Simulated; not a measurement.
# SnSeS (1T monolayer (Janus)): the gap up the ladder of methods

Which level of theory is worth its cost for the gap of SnSeS (1T monolayer (Janus))?

Program: an electronic-structure code. Level of theory: density functionals, hybrids and G0W0, plane waves, PAW. Results are calculated unless marked as measured.

Most raw output is cut from this account.

In doubt: masses and optical values from hybrid runs of this build are listed as unsure (step 8), which bears on the screening that GW takes from such a start.

## Step 1: Starting point

The cell holds 3 atoms: 1 Sn, 1 S and 1 Se. Its edges and angles: a = 3.788 Å, b = 3.788 Å, c = 29.300 Å, α = 90.0°, β = 90.0°, γ = 120.0°. Vacuum lies along c.

The structure was relaxed with PBE. The runs that relaxed it are not among those shown. The Coulomb interaction is cut off across the vacuum.

## Step 2: PBE on the 6×6×1 mesh

Levels along a band path, at the cheap level, show where the edges lie and whether the meshes to come will hold them.

This step: DFT, PBE, plane waves, PAW; PAW set soft_1.

input.yaml

```yaml
crystal:
  lattice:
    - [3.7883324457, 0.0, 0.0]
    - [-1.8941662229, 3.280792136, 0.0]
    - [0.0, 0.0, 29.3]
  atoms:
    - { symbol: Sn, position: [0.0, 0.0, 0.5026720531] }
    - { symbol: S, position: [0.3333333333, 0.6666666667, 0.5523797942] }
    - { symbol: Se, position: [0.6666666667, 0.3333333333, 0.4476202058] }
  periodic: [true, true, false]
kpoints:
  mp_grid: { grid: [6, 6, 1] }
  band_path:
    path:
      - [0, 0, 0]
      - [0.5, 0, 0]
      - [0.3333333333333, 0.3333333333333, 0]
      - [0, 0, 0]
    npoints: 10
hamiltonian:
  xc: pbe
  pseudopotentials: { kind: paw, paw: { folder: soft_1 } }
scf:
  occupations: { method: fermi_dirac, width: 0.02 }
  n_extra_bands: 5
output:
  eigenvalues: true
  forces: true
  stress: true
  write_density: true
  write_potential: true
  elf: true
  volumetric_format: npy
```

Run with:

```console
$ dft run input.yaml --threads 8 --pin off --max-ram 17510MiB --backend cpu --events-out ev --progress --plain --runs-dir out
```

Elapsed: 3 s, on 8 threads of Arm Neoverse V1, shared host; peak memory 0.79 GiB; 21 s of CPU time.

Numbers from this step:

* filled bands: 18
* gap: 0.9725 eV
* valence top at: Γ
* conduction bottom at: M
* least direct gap: 1.365 eV
* cell height: 29.30 Å
* thickness between outer atoms: 3.069 Å
* ionisation potential (top face): 6.422 eV
* electron affinity (top face): 5.449 eV

The gap is indirect, with the least direct gap 0.39 eV higher.

## Step 3: PBE+SOC on the 9×9×1 mesh

The many-body steps leave out spin-orbit coupling, so its effect is taken from a two-component run, with twice the bands.

This step: DFT, PBE with spin-orbit coupling, plane waves, PAW; PAW set soft_1.

Edit input.yaml of step 2 so:

```diff
@@ -11,3 +11,3 @@
 kpoints:
-  mp_grid: { grid: [6, 6, 1] }
+  mp_grid: { grid: [9, 9, 1] }
   band_path:
@@ -21,6 +21,9 @@
   xc: pbe
-  pseudopotentials: { kind: paw, paw: { folder: soft_1 } }
+  pseudopotentials: { kind: paw_fr, paw: { folder: soft_1 } }
 scf:
   occupations: { method: fermi_dirac, width: 0.02 }
-  n_extra_bands: 5
+  n_extra_bands: 10
+magnetization:
+  noncollinear: true
+  spin_orbit: true
 output:
```

The job ended after 27 s (8 threads; peak memory 2.4 GiB; 3.4 min of CPU time).

This step gave:

```
filled bands                    : 36
gap                             : 0.8445 eV
valence top at                  : Γ
conduction bottom at            : M
least direct gap                : 1.357 eV
cell height                     : 29.30 Å
thickness between outer atoms   : 3.069 Å
ionisation potential (top face) : 6.290 eV
electron affinity (top face)    : 5.446 eV
```

The gap stands −0.13 eV against PBE.

## Step 4: r2SCAN on the 9×9×1 mesh

The meta-GGA depends on the orbitals through the kinetic-energy density, which usually opens the gap somewhat.

This step: DFT, r2SCAN, plane waves, PAW; PAW set soft_1.

input.yaml

```yaml
crystal:
  lattice:
    - [3.7883324457, 0.0, 0.0]
    - [-1.8941662229, 3.280792136, 0.0]
    - [0.0, 0.0, 29.3]
  atoms:
    - { symbol: Sn, position: [0.0, 0.0, 0.5026720531] }
    - { symbol: S, position: [0.3333333333, 0.6666666667, 0.5523797942] }
    - { symbol: Se, position: [0.6666666667, 0.3333333333, 0.4476202058] }
  periodic: [true, true, false]
kpoints:
  mp_grid: { grid: [9, 9, 1] }
  band_path:
    path: [[0.0, 0.0, 0.0], [0.5, 0.0, 0.0], [0.3333333333, 0.3333333333, 0.0]]
    npoints: 1
hamiltonian:
  xc: r2scan
  pseudopotentials: { kind: paw, paw: { folder: soft_1 } }
scf:
  occupations: { method: fixed }
  n_extra_bands: 5
output:
  eigenvalues: true
  forces: true
  stress: true
```

Run time: 6.2 s. Hardware: 8 threads; peak memory 1.5 GiB.

This step gave:

```yaml
gap: 1.267 eV
valence_top_at: Γ
conduction_bottom_at: M
least_direct_gap: 1.666 eV
ionisation_potential_top_face: 6.730 eV
electron_affinity_top_face: 5.463 eV
```

The gap stands +0.29 eV against PBE.

## Step 5: HSE06 on the 6×6×1 mesh

HSE06 mixes in a quarter of exact exchange at short range. Exchange couples all pairs of k points, which makes a full band path dear, so levels are read on the mesh and at chosen points.

This step: DFT, HSE06, plane waves, PAW; PAW set soft_1.

Edit input.yaml of step 4 so:

```diff
@@ -11,3 +11,3 @@
 kpoints:
-  mp_grid: { grid: [9, 9, 1] }
+  mp_grid: { grid: [6, 6, 1] }
   band_path:
@@ -16,3 +16,3 @@
 hamiltonian:
-  xc: r2scan
+  xc: hse06
   pseudopotentials: { kind: paw, paw: { folder: soft_1 } }
@@ -21,5 +21,8 @@
   n_extra_bands: 5
+  convergence: { dr2_threshold: 1.0e-10 }
 output:
   eigenvalues: true
-  forces: true
-  stress: true
+  write_density: true
+  write_potential: true
+  elf: true
+  volumetric_format: npy
```

Wall time 44 s (8 threads); peak memory 5.3 GiB.

This step gave:

```yaml
gap: 1.668 eV
valence_top_at: Γ
conduction_bottom_at: M
least_direct_gap: 2.104 eV
ionisation_potential_top_face: 6.977 eV
electron_affinity_top_face: 5.310 eV
```

The gap stands +0.70 eV against PBE.

## Step 6: PBE0 on the 6×6×1 mesh

PBE0 differs from HSE06 by long-range exchange, so the pair shows what that tail is worth.

This step: DFT, PBE0, plane waves, PAW; PAW set soft_1.

Edit input.yaml of step 5 so:

```diff
@@ -16,3 +16,3 @@
 hamiltonian:
-  xc: hse06
+  xc: pbe0
   pseudopotentials: { kind: paw, paw: { folder: soft_1 } }
@@ -21,8 +21,3 @@
   n_extra_bands: 5
-  convergence: { dr2_threshold: 1.0e-10 }
 output:
   eigenvalues: true
-  write_density: true
-  write_potential: true
-  elf: true
-  volumetric_format: npy
```

Run time: 44 s. Hardware: 8 threads; peak memory 5.3 GiB.

This step gave:

| Item | Value |
| --- | --- |
| gap | 2.346 eV |
| valence top at | Γ |
| conduction bottom at | M |
| least direct gap | 2.794 eV |
| ionisation potential (top face) | 7.326 eV |
| electron affinity (top face) | 4.980 eV |

The gap stands +1.37 eV against PBE.

## Step 7: G0W0@PBE, 6×6×1 mesh, 706 empty bands, screening to 90 eV, PAW set soft_1 files

Now the one-shot GW correction: screening in the RPA, then the self-energy of the levels asked for. This step takes PAW set soft_1 files.

This step: G0W0 on PBE, plane waves, PAW; PAW set soft_1.

Edit input.yaml of step 6 so:

```diff
@@ -12,7 +12,4 @@
   mp_grid: { grid: [6, 6, 1] }
-  band_path:
-    path: [[0.0, 0.0, 0.0], [0.5, 0.0, 0.0], [0.3333333333, 0.3333333333, 0.0]]
-    npoints: 1
 hamiltonian:
-  xc: pbe0
+  xc: pbe
   pseudopotentials: { kind: paw, paw: { folder: soft_1 } }
@@ -20,4 +17,8 @@
   occupations: { method: fixed }
-  n_extra_bands: 5
-output:
-  eigenvalues: true
+  convergence: { dr2_threshold: 1.0e-10 }
+gw:
+  n_empty_bands: 706
+  ecut_chi: 90.0
+  qp_bands: [v2, c2]
+  qp_kpoints: band_edges
+  screening: { model: contour_deformation }
```

It took 9.2 min on 8 threads; peak memory 14 GiB.

This step gave:

```
bands summed                                 : 724
plane waves in the screening matrix          : 651
G0W0 gap on the mesh                         : 2.074 eV
k of the valence top                         : 0, 0, 0
k of the conduction bottom                   : 0, -0.5, 0
starting gap on the mesh                     : 0.9725 eV
least direct G0W0 gap on the computed points : 2.466 eV
```

The gap on the mesh goes from 0.97 eV to 2.07 eV, a correction of +1.10 eV. Between the two edge states, bare exchange in place of the xc potential would open the gap by 5.40 eV, and correlation takes back 4.30 eV.

## Step 8: G0W0@HSE06, 6×6×1 mesh, 328 empty bands, screening to 54 eV, PAW set soft_1 files

One-shot GW remembers its start. Another functional's orbitals and levels show by how much. Bands and cutoff are not those of the step before, so part of the change comes from them.

This step: G0W0 on HSE06, plane waves, PAW; PAW set soft_1.

Edit input.yaml of step 7 so:

```diff
@@ -13,3 +13,3 @@
 hamiltonian:
-  xc: pbe
+  xc: hse06
   pseudopotentials: { kind: paw, paw: { folder: soft_1 } }
@@ -17,6 +17,5 @@
   occupations: { method: fixed }
-  convergence: { dr2_threshold: 1.0e-10 }
 gw:
-  n_empty_bands: 706
-  ecut_chi: 90.0
+  n_empty_bands: 328
+  ecut_chi: 54.0
   qp_bands: [v2, c2]
```

Wall time 4.3 min (8 threads); peak memory 5.3 GiB; 32 min of CPU time.

This step gave:

```
bands summed                                 : 346
plane waves in the screening matrix          : 323
G0W0 gap on the mesh                         : 2.482 eV
k of the valence top                         : 0, 0, 0
k of the conduction bottom                   : 0, -0.5, 0
starting gap on the mesh                     : 1.668 eV
least direct G0W0 gap on the computed points : 2.930 eV
```

Against the run with 6×6×1 mesh, 706 empty bands, screening to 90 eV, PAW set soft_1 files on PBE, the gap moves by +0.41 eV, while the start moved by +0.70 eV.

## Step 9: All levels together

Times are wall times on 8 threads of Arm Neoverse V1, shared host, good to a factor of about two. G0W0 rows are gaps on the mesh, lowered by the amount that the mesh misses the start's edges, a rough step that assumes the same correction there, and left as they are where G0W0 moved an edge. Each GW time includes its own self-consistent start, and the row with a band path holds that path's cost.

| level | mesh | empty bands, cutoff | gap (eV) | least direct gap (eV) | time |
| --- | --- | --- | --- | --- | --- |
| PBE | 6×6×1 | - | 0.97 | 1.37 | 3 s |
| PBE+SOC | 9×9×1 | - | 0.84 | 1.36 | 27 s |
| r2SCAN | 9×9×1 | - | 1.27 | 1.67 | 6.2 s |
| HSE06 | 6×6×1 | - | 1.67 | 2.10 | 44 s |
| PBE0 | 6×6×1 | - | 2.35 | 2.79 | 44 s |
| G0W0@PBE | 6×6×1 | 706, 90 eV | 2.07 | - | 9.2 min |
| G0W0@HSE06 | 6×6×1 | 328, 54 eV | 2.48 | - | 4.3 min |

## Step 10: Outcome

```
PBE              : 0.97 eV
PBE+SOC          : 0.84 eV
r2SCAN           : 1.27 eV
HSE06            : 1.67 eV
PBE0             : 2.35 eV
G0W0@PBE         : 2.07 eV (724 bands)
G0W0@HSE06       : 2.48 eV (346 bands)
how G0W0 is read : gap on the mesh, lowered by the amount that the mesh misses the start's edges, a rough step that assumes the same correction there
known limits     : not at the basis limit; coarse mesh for a sheet; no spin-orbit coupling
```

In words: No functional comes within 0.25 eV of G0W0@PBE. Of the functionals, PBE0 lies nearest G0W0@PBE (+0.27 eV), at 0.081 times its time. The G0W0 values span 0.41 eV over their starting points, which themselves span 0.70 eV; the highest and lowest are at different counts of bands, so the spread is not like for like. PBE0 lies 0.68 eV above HSE06, from the long-range exchange that HSE06 screens away. Spin-orbit coupling changes the PBE gap by −0.13 eV; only rows marked SOC hold it. The G0W0 rows differ in bands and cutoff, so their differences hold a basis part of either sign. Bands and cutoff are finite, so the gap is not at the basis limit. The miss can reach some tenths of an eV and take either sign; the mesh is an error of its own. The mesh in the plane is coarse for a sheet; gap and any exciton binding can still move on denser ones.

[Paths, hosts, dates, memory and timing lines, banners, echoed tables and standing remarks are left out of the program output.]

[Logs are printed without paths, hosts, clocks, repeated set-up lines and the standing remarks that a program may print on its own settings, such as how far it seeks lower states.]

[Runs of the session that timed out or met a known fault of the program may be left out.]

[Cells called generated may have been cut or substituted from an entry of the Crystallography Open Database or the Materials Project.]

[Hosts, paths, dates, database ids (printed as entryN), source tags and the programs' standing remarks are cut or masked in the printed files.]
